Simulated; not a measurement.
# Simulated STM of Ni(100)-c(2x2)-Te, hollow site, part 4 of 4

Aim: Tersoff-Hamann images and vacuum spectra of Ni(100)-c(2x2)-Te, hollow site.

Plane-wave DFT, PBE-D3(BJ), built-in PAW (the session's first sound run).

So far, work function, upper face (eV): step 2 (relaxing the slab, PBE D3(BJ)) 4.12; step 3 (images and spectra, PBE D3(BJ)) 4.10; step 4 (another functional: hamiltonian.xc = "lda") 4.35.

### 5. Another functional: hamiltonian.xc = "rpbe"

This step: plane-wave DFT, RPBE, built-in PAW; Tersoff-Hamann images, but for the change named below.

The geometry is kept and the functional is RPBE; other changes against the main runs: but for the change named below files and no dispersion term, which doesn't act on the electrons.

File input.yaml:

```yaml
crystal:
  lattice:
    - [3.52, 0.0, 0.0]
    - [0.0, 3.52, 0.0]
    - [0.0, 0.0, 24.2903173879]
  atoms:
    - { symbol: Ni, position: [0.0, 0.5, 0.3499336737], spin: 0.7 }
    - { symbol: Ni, position: [0.5, 0.0, 0.3499336737], spin: 0.7 }
    - { symbol: Ni, position: [0.0, 0.0, 0.4223905285], spin: 0.7 }
    - { symbol: Ni, position: [0.5, 0.5, 0.4223905285], spin: 0.7 }
    - { symbol: Ni, position: [0.0, 0.5, 0.4929899503], spin: 0.7 }
    - { symbol: Ni, position: [0.5, 0.0, 0.4939515492], spin: 0.7 }
    - { symbol: Ni, position: [0.0, 0.0, 0.5654842348], spin: 0.7 }
    - { symbol: Ni, position: [0.5, 0.5, 0.5654842348], spin: 0.7 }
    - { symbol: Te, position: [0.5, 0.0, 0.6390243009] }
magnetization:
  spin_polarized: true
kpoints:
  mp_grid: { grid: [18, 18, 1] }
hamiltonian:
  xc: rpbe
scf:
  occupations: { method: fermi_dirac, width: 0.05 }
  convergence: { dr2_threshold: 1.0e-09 }
  n_extra_bands: 20
efield:
  axis: 3
  dipole_correction: true
  ramp_position: 0.97
  ramp_width: 0.06
output:
  band_densities: [{ e_range: [-1.0, 0] }, { e_range: [0, 1.0] }]
  write_potential: true
  write_density: true
  volumetric_format: npy
```

On the command line:

```console
$ dft run input.yaml --threads 4 --pin off --max-ram 12288MiB --backend cpu --events-out ev --progress --plain --runs-dir out
```

Numbers of over 12 decimals in the logs are rounded to 6 here.

Output:

```text
[...]
Crystal: 9 atoms, lattice volume = 300.967 Å³
Basis set: ecut = 420 eV, 5885 PW (Γ)
Bands: 100, of which v1, the nominal top of the filled ones, is band 80 counted from 1 (79 counted from 0)
Symmetry: 8 space group operations
k-points: 55 of 324
[...]
Starting moments: Σ|m| = 5.6 μB on 8 of 9 sites
[...]
SCF iter   1: F=—  HF=-53736.740678 eV  |F-HF|=—  |Δ(HF+E_count)|=         —  Δρ=2.46e-2 (↑2.46e-2 ↓2.25e-2)  dr2=2.39e1  dr2_m=9.88e-1  M=5.236 μB ∫|m|=5.565 μB  β_m=1.00  ethr=3.10e-3  p=0.000 e·Å  D=1.07e-6 V/Å  ΔV_dip=-0.00 eV  dr2_dipole=3.99e0  V_vac-E_F(+/−)=6.75/6.75 eV  ⟨swp⟩=9.9  Hψ=55112  notcnv=0  defer=432
[...]
SCF iter  19: F=-53745.359605 eV  HF=-53745.359605 eV  |F-HF|=8.08e-10  |Δ(HF+E_count)|=  3.06e-10  Δρ=1.99e-7 (↑5.85e-8 ↓1.99e-7)  dr2=3.74e-10  dr2_m=1.79e-11  M=4.750 μB ∫|m|=5.456 μB  ethr=1.00e-12  p=0.052 e·Å  D=3.13e-2 V/Å  ΔV_dip=-0.76 eV  dr2_dipole=8.96e-11  V_vac-E_F(+/−)=4.00/4.76 eV  ⟨swp⟩=12.8  Hψ=42893  notcnv=0
SCF 1 converged in 19 iterations: F = -53745.359605 eV  dr2 = 3.74e-10
[...]
SCF converged after 19 iterations
Magnetization: 4.7501 μB (82.3751 up, 77.6249 down)
Absolute magnetization: 5.4620 μB (∫|ρ↑−ρ↓|, with the PAW one-centre terms)
[...]
Per-site moments (μB) at R_I (Å): [(0.762923, 1.026719), (0.799562, 1.026719), (0.709189, 1.013644), (0.709189, 1.013644), (0.738675, 1.013644), (0.546651, 1.020192), (0.366881, 1.020192), (0.366881, 1.020192), (0.014974, 1.034422)]
Free energy (F): -53745.359605 eV
[...]
Internal energy: -53745.248476 eV  (E = F + TS)
E sigma→0 (E₀):  -53745.304041 eV
Entropy (-TS):   -0.111129 eV (-12.348 meV/atom)
Fermi energy:    3.718755 eV
Dipole field:    D = 0.031274 V/Å  (p = 0.052016 e·Å, saw-weighted, corrected)
Work function:   Φ+ = 3.9966 eV   Φ− = 4.7562 eV
[...]
--- Band table (eV; the first three rows and the last of 110) ---
  k-point 0 ↑: bands = [... 76 lower, 3.0926, 3.1423, 3.2203, 3.2213, 3.3843, 3.4827, 4.3487, 4.3487, ... 16 higher]
  k-point 1 ↑: bands = [... 76 lower, 3.1310, 3.1580, 3.1714, 3.2008, 3.3477, 3.4471, 4.1781, 4.4060, ... 16 higher]
  k-point 2 ↑: bands = [... 76 lower, 3.0897, 3.0934, 3.1433, 3.2662, 3.3647, 3.4064, 3.8143, 4.5404, ... 16 higher]
  k-point 54 ↓: bands = [... 76 lower, 3.7402, 3.7918, 3.8911, 3.8911, 3.9467, 4.2910, 4.4662, 4.4662, ... 16 higher]
--- Band densities, each state counted as filled ---
  window                                       electrons  max residual (eV)  cut levels
  e_range: [-1, 0]                  8.478395 + 10.592593             3.4e-6           0
  e_range: [0, 1]                    1.706790 + 5.981481             4.9e-4           0
```

It took 3 min on 4 threads of Arm Neoverse V2, shared host; peak memory 3.3 GiB.

This step gave:

```
energy at zero smearing        : -53745.3040 eV
total moment                   : 4.750 μB
work function, upper face      : 3.997 eV
work function, lower face      : 4.756 eV
dipole along the normal        : 0.05202 e·Å
decay constant at -1 V         : 1.155 Å⁻¹
decay constant at +1 V         : 1.024 Å⁻¹
step between the vacuum levels : -0.7596 eV
```

Tip height over the top atom over a1 and a2. Constant current at the density 1.519e-04 e/Å^3, sample bias -1 V.

Ten even steps from '_' (2.77 Å) to '@' (3.15 Å):
```
++++++****##%%%%@@@@@@@@@@@@@@@@@@%%%%##****++++
++++++++**####%%%%@@@@@@@@@@@@@@%%%%####**++++++
====++++****##%%%%%%@@@@@@@@@@%%%%%%##****++++==
======++++**####%%%%%%@@@@@@%%%%%%####**++++====
----====++++**####%%%%%%%%%%%%%%####**++++====--
------====++****######%%%%%%######****++====----
::::::--====++++****##########****++++====--::::
....::::--====++++**************++++====--::::..
......::::--====++++++******++++++====--::::....
____....::::--====++++++++++++++====--::::....__
______....::----====++++++++++====----::....____
______....::----====++++++++++====----::....____
______....::----====++++++++++====----::....____
____....::::--====++++++++++++++====--::::....__
......::::--====++++++******++++++====--::::....
....::::--====++++**************++++====--::::..
::::::--====++++****##########****++++====--::::
------====++****######%%%%%%######****++====----
----====++++**####%%%%%%%%%%%%%%####**++++====--
======++++**####%%%%%%@@@@@@%%%%%%####**++++====
====++++****##%%%%%%@@@@@@@@@@%%%%%%##****++++==
++++++++**####%%%%@@@@@@@@@@@@@@%%%%####**++++++
++++++****##%%%%@@@@@@@@@@@@@@@@@@%%%%##****++++
++++++****##%%%%@@@@@@@@@@@@@@@@@@%%%%##****++++
```
Columns: a1 from 0 to 0.958; rows upwards: a2 from 0 to 0.958.

Tip height over the top atom over a1 and a2. Constant current at the density 1.684e-04 e/Å^3, sample bias -1 V, tip polarisation 0.4 along the up spin.

Values in Å, 12 rows by 16 columns, each cell a mean:
```
2.97 2.98 3.01 3.04 3.08 3.10 3.13 3.14 3.14 3.14 3.12 3.10 3.06 3.03 3.00 2.98
2.95 2.96 2.99 3.02 3.06 3.08 3.11 3.12 3.12 3.12 3.10 3.08 3.04 3.01 2.97 2.95
2.91 2.92 2.95 2.98 3.02 3.05 3.07 3.08 3.09 3.08 3.06 3.04 3.00 2.97 2.94 2.91
2.86 2.87 2.90 2.93 2.97 3.00 3.03 3.04 3.04 3.04 3.02 2.99 2.96 2.92 2.89 2.86
2.81 2.82 2.85 2.89 2.93 2.96 2.98 3.00 3.00 2.99 2.97 2.95 2.91 2.88 2.84 2.81
2.78 2.79 2.83 2.86 2.90 2.93 2.96 2.97 2.98 2.97 2.95 2.93 2.89 2.85 2.81 2.79
2.79 2.80 2.84 2.87 2.91 2.94 2.97 2.98 2.98 2.98 2.96 2.93 2.90 2.86 2.82 2.80
2.83 2.84 2.88 2.91 2.95 2.98 3.00 3.02 3.02 3.01 2.99 2.97 2.93 2.90 2.86 2.84
2.88 2.89 2.93 2.96 3.00 3.02 3.05 3.06 3.07 3.06 3.04 3.02 2.98 2.95 2.91 2.89
2.93 2.94 2.97 3.00 3.04 3.07 3.09 3.10 3.11 3.10 3.08 3.06 3.02 2.99 2.96 2.94
2.96 2.97 3.00 3.03 3.07 3.09 3.12 3.13 3.13 3.13 3.11 3.09 3.05 3.02 2.99 2.97
2.98 2.99 3.02 3.05 3.08 3.11 3.13 3.14 3.15 3.14 3.12 3.10 3.07 3.04 3.00 2.98
```
Columns: a1 from 0 to 0.958; rows upwards: a2 from 0 to 0.958.

Tip height over the top atom over a1 and a2. Constant current at the density 2.988e-04 e/Å^3, sample bias +1 V.

Ten even steps from '_' (2.80 Å) to '@' (3.12 Å):
```
++******####%%%%@@@@@@@@@@@@@@@@@@%%%%####******
++++****####%%%%@@@@@@@@@@@@@@@@@@%%%%####****++
++++++****####%%%%@@@@@@@@@@@@@@%%%%####****++++
==++++++**####%%%%%%@@@@@@@@@@%%%%%%####**++++++
======++++**####%%%%%%%%%%%%%%%%%%####**++++====
----====++++**######%%%%%%%%%%######**++++====--
::------==++++**##################**++++==------
::::::----==++++****##########****++++==----::::
......::----==++++**************++++==----::....
____....::--====++++**********++++====--::....__
______..::----==++++++******++++++==----::..____
______..::::--====++++++**++++++====--::::..____
______..::----==++++++******++++++==----::..____
____....::--====++++**********++++====--::....__
......::----==++++**************++++==----::....
::::::----==++++****##########****++++==----::::
::------==++++**##################**++++==------
----====++++**######%%%%%%%%%%######**++++====--
======++++**####%%%%%%%%%%%%%%%%%%####**++++====
==++++++**####%%%%%%@@@@@@@@@@%%%%%%####**++++++
++++++****####%%%%@@@@@@@@@@@@@@%%%%####****++++
++++****####%%%%@@@@@@@@@@@@@@@@@@%%%%####****++
++******####%%%%@@@@@@@@@@@@@@@@@@%%%%####******
********####%%%%@@@@@@@@@@@@@@@@@@%%%%####******
```
Columns: a1 from 0 to 0.958; rows upwards: a2 from 0 to 0.958.

Tip height over the top atom over a1 and a2. Constant current at the density 2.926e-04 e/Å^3, sample bias +1 V, tip polarisation 0.4 along the up spin.

Values in Å, 12 rows by 16 columns, each cell a mean:
```
2.98 2.99 3.02 3.04 3.07 3.09 3.11 3.11 3.12 3.11 3.10 3.08 3.06 3.03 3.01 2.99
2.96 2.97 3.00 3.02 3.05 3.07 3.09 3.10 3.10 3.10 3.08 3.07 3.04 3.02 2.98 2.97
2.92 2.93 2.96 2.99 3.02 3.04 3.06 3.07 3.08 3.07 3.06 3.04 3.01 2.98 2.95 2.93
2.87 2.88 2.91 2.94 2.98 3.01 3.03 3.04 3.04 3.04 3.02 3.00 2.97 2.94 2.90 2.88
2.82 2.84 2.87 2.90 2.94 2.97 2.99 3.00 3.01 3.00 2.98 2.96 2.93 2.89 2.85 2.83
2.79 2.81 2.84 2.88 2.92 2.95 2.97 2.98 2.99 2.98 2.96 2.94 2.90 2.87 2.83 2.80
2.80 2.82 2.85 2.89 2.93 2.96 2.98 2.99 2.99 2.99 2.97 2.95 2.91 2.88 2.84 2.81
2.85 2.86 2.89 2.92 2.96 2.99 3.01 3.02 3.02 3.02 3.00 2.98 2.95 2.91 2.88 2.85
2.90 2.91 2.94 2.97 3.00 3.03 3.05 3.06 3.06 3.05 3.04 3.02 2.99 2.96 2.93 2.91
2.94 2.95 2.98 3.01 3.04 3.06 3.08 3.09 3.09 3.09 3.07 3.05 3.03 3.00 2.97 2.95
2.97 2.98 3.01 3.03 3.06 3.08 3.10 3.11 3.11 3.11 3.09 3.08 3.05 3.03 3.00 2.98
2.99 3.00 3.02 3.04 3.07 3.09 3.11 3.12 3.12 3.12 3.10 3.09 3.06 3.04 3.01 2.99
```
Columns: a1 from 0 to 0.958; rows upwards: a2 from 0 to 0.958.

The work function comes to 4.00 eV, -0.10 eV from the first level.

### 6. The same run with other settings

This step: plane-wave DFT, PBE-D3(BJ), built-in PAW; Tersoff-Hamann images.

A run with a changed input: it repeats the earlier run that gave the images with kpoints.mp_grid.grid from [18, 18, 1] to [4, 4, 1]; its output block differs too.

Edit input.yaml of step 5 so:

```diff
@@ -18,5 +18,6 @@
 kpoints:
-  mp_grid: { grid: [18, 18, 1] }
+  mp_grid: { grid: [4, 4, 1] }
 hamiltonian:
-  xc: rpbe
+  xc: pbe
+  dispersion: d3bj
 scf:
```

Output:

```text
[...]
Crystal: 9 atoms, lattice volume = 300.967 Å³
Basis set: ecut = 420 eV, 5885 PW (Γ)
Bands: 100, of which v1, the nominal top of the filled ones, is band 80 counted from 1 (79 counted from 0)
Symmetry: 8 space group operations
k-points: 6 of 16
[...]
Starting moments: Σ|m| = 5.6 μB on 8 of 9 sites
[...]
SCF iter   1: F=—  HF=-53691.146054 eV  |F-HF|=—  |Δ(HF+E_count)|=         —  Δρ=2.93e-2 (↑2.93e-2 ↓2.40e-2)  dr2=2.52e1  dr2_m=1.38e0  M=4.409 μB ∫|m|=4.853 μB  β_m=1.00  ethr=3.10e-3  p=0.000 e·Å  D=1.07e-6 V/Å  ΔV_dip=-0.00 eV  dr2_dipole=4.37e0  V_vac-E_F(+/−)=6.83/6.83 eV  ⟨swp⟩=9.9  Hψ=6157  notcnv=0  defer=38
[...]
SCF iter  20: F=-53699.573051 eV  HF=-53699.573051 eV  |F-HF|=4.37e-10  |Δ(HF+E_count)|=  1.46e-11  Δρ=8.75e-8 (↑3.57e-8 ↓8.75e-8)  dr2=3.99e-11  dr2_m=3.48e-12  M=5.126 μB ∫|m|=5.849 μB  ethr=1.00e-12  p=0.046 e·Å  D=2.79e-2 V/Å  ΔV_dip=-0.68 eV  dr2_dipole=3.51e-16  V_vac-E_F(+/−)=4.24/4.92 eV  ⟨swp⟩=12.8  Hψ=4767  notcnv=0
SCF 1 converged in 20 iterations: F = -53699.573051 eV  dr2 = 3.99e-11
[...]
SCF converged after 20 iterations
Magnetization: 5.1255 μB (82.5628 up, 77.4372 down)
Absolute magnetization: 5.8551 μB (∫|ρ↑−ρ↓|, with the PAW one-centre terms)
[...]
Per-site moments (μB) at R_I (Å): [(0.779546, 1.026719), (0.811991, 1.026719), (0.742467, 1.013644), (0.742467, 1.013644), (0.760291, 1.013644), (0.584970, 1.020192), (0.455091, 1.020192), (0.455091, 1.020192), (0.038311, 1.034422)]
Free energy (F): -53699.573051 eV
[...]
Internal energy: -53699.462312 eV  (E = F + TS)
E sigma→0 (E₀):  -53699.517682 eV
Entropy (-TS):   -0.110739 eV (-12.304 meV/atom)
Fermi energy:    3.529869 eV
Dipole field:    D = 0.027900 V/Å  (p = 0.046405 e·Å, saw-weighted, corrected)
Work function:   Φ+ = 4.2392 eV   Φ− = 4.9169 eV
[...]
--- Band table (eV; the first three rows and the last of 12) ---
  k-point 0 ↑: bands = [... 76 lower, 2.8843, 2.9427, 2.9513, 3.0119, 3.1713, 3.2756, 4.2276, 4.2276, ... 16 higher]
  k-point 1 ↑: bands = [... 76 lower, 2.7011, 2.7595, 2.8013, 2.8645, 2.9195, 2.9921, 4.0750, 4.4232, ... 16 higher]
  k-point 2 ↑: bands = [... 76 lower, 2.4033, 2.5143, 2.7663, 2.8154, 2.8384, 3.0224, 3.6181, 4.1564, ... 16 higher]
  k-point 5 ↓: bands = [... 76 lower, 3.5354, 3.5788, 3.6906, 3.6906, 3.7635, 4.1032, 4.3373, 4.3373, ... 16 higher]
--- Band densities, each state counted as filled ---
  window                                       electrons  max residual (eV)  cut levels
  e_range: [-1, 0]                  8.437500 + 10.312500             2.0e-6           0
  e_range: [0, 1]                    1.562500 + 6.125000             4.6e-4           0
```

Wall time 17 s (4 threads); peak memory 1.1 GiB.

```
                                                 quantity  this run  earlier run  difference
                           work function, upper face (eV)     4.239        4.099        0.14
                           work function, lower face (eV)     4.917        4.926     -0.0095
                            dipole along the normal (e·Å)   0.04641      0.05667      -0.010
                                        total moment (μB)     5.126        4.674        0.45
                             decay constant at -1 V (Å⁻¹)     1.181        1.174      0.0067
               corrugation at -1 V, setpoint from 3 Å (Å)    0.2527       0.3471      -0.094
corrugation at -1 V, setpoint from 3 Å, polarised tip (Å)    0.2352       0.3419       -0.11
                             decay constant at +1 V (Å⁻¹)     1.068        1.049       0.019
               corrugation at +1 V, setpoint from 3 Å (Å)    0.4071       0.3014        0.11
```

What moves beyond 0.01 in its unit (for the dipole 0.5 % and 5e-5 e·Å, for corrugations under 0.1 Å a tenth of their size): dipole along the normal (-0.0103 e·Å), total moment (+0.451 μB), work function, upper face (+0.14 eV), corrugation at -1 V, setpoint from 3 Å, polarised tip (-0.107 Å) and corrugation at +1 V, setpoint from 3 Å (+0.106 Å), among others.

The change shows in the results, which are not taken further.

### 7. Varying the input

An input spoilt on purpose, to show how the run answers: it repeats the earlier run that gave the images with efield.amplitude to 0 and efield.dipole_correction from true to false, and scf.max_iter set to 60; its output block differs too.

Edit input.yaml of step 6 so:

```diff
@@ -18,3 +18,3 @@
 kpoints:
-  mp_grid: { grid: [4, 4, 1] }
+  mp_grid: { grid: [18, 18, 1] }
 hamiltonian:
@@ -26,7 +26,9 @@
   n_extra_bands: 20
+  max_iter: 60
 efield:
   axis: 3
-  dipole_correction: true
+  dipole_correction: false
   ramp_position: 0.97
   ramp_width: 0.06
+  amplitude: 0
 output:
```

Output:

```text
Error: invalid value for `efield.amplitude`: is zero with dipole_correction: false — the section would apply nothing; set a non-zero amplitude, enable dipole_correction, or remove the block
```

The job ended after 0.02 s (4 threads; peak memory 0.031 GiB).

The program refused the input before any cycle.

The program's message: “Error: invalid value for `efield.amplitude`: is zero with dipole_correction: false — the section would apply nothing; set a non-zero amplitude, enable dipole_correction, or remove the block”

The fault put into the input: a field block that applies nothing.

### 8. Results

```yaml
work_function: 4.10 eV
filled_states_sample_bias_minus_0p3_v_setpoint_the_mean_density_at_3_a: corrugation 0.31 Å, highest over Te
filled_states_sample_bias_minus_0p3_v_setpoint_the_mean_density_at_5_a: corrugation 0.067 Å, highest over Te
filled_states_sample_bias_minus_1_v_setpoint_the_mean_density_at_3_a: corrugation 0.35 Å, highest over Te
filled_states_sample_bias_minus_1_v_setpoint_the_mean_density_at_5_a: corrugation 0.078 Å, highest over Te
filled_states_sample_bias_minus_2_v_setpoint_the_mean_density_at_3_a: corrugation 0.46 Å, highest over Te
filled_states_sample_bias_minus_2_v_setpoint_the_mean_density_at_5_a: corrugation 0.11 Å, highest over Te
empty_states_sample_bias_plus_0p3_v_setpoint_the_mean_density_at_3_a: corrugation 0.23 Å, highest over Te
empty_states_sample_bias_plus_0p3_v_setpoint_the_mean_density_at_5_a: corrugation 0.038 Å, highest over Te
empty_states_sample_bias_plus_1_v_setpoint_the_mean_density_at_3_a: corrugation 0.30 Å, highest over Te
empty_states_sample_bias_plus_1_v_setpoint_the_mean_density_at_5_a: corrugation 0.067 Å, highest over Te
empty_states_sample_bias_plus_2_v_setpoint_the_mean_density_at_3_a: corrugation 0.33 Å, highest over Te
empty_states_sample_bias_plus_2_v_setpoint_the_mean_density_at_5_a: corrugation 0.073 Å, highest over Te
```

**Reading.** The bright spots lie over Te in the filled states and over Te in the empty states, with corrugations from 0.038 to 0.46 Å. Between 3 and 5 Å the density falls as exp(−2κz) with κ from 0.97 to 1.21 Å⁻¹, so the current drops by a factor of 6.9 to 11 per ångström. A spin-polarised tip changes the corrugation; over all biases run the largest change is from 0.31 to 0.33 Å. The Tersoff-Hamann model takes an s-wave tip and leaves out forces between tip and sample. The in-plane cell was held at the value typed in, not relaxed. The magnetic order is the one reached from the typed start; other orders were not compared. Spin-orbit coupling is left out, which matters for the bands of elements this heavy.

[Logs are printed without paths, hosts, clocks, repeated set-up lines and the standing remarks that a program may print on its own settings, such as how far it seeks lower states.]

[Hosts, paths, dates, database ids (printed as entryN), source tags and the programs' standing remarks are cut or masked in the printed files.]
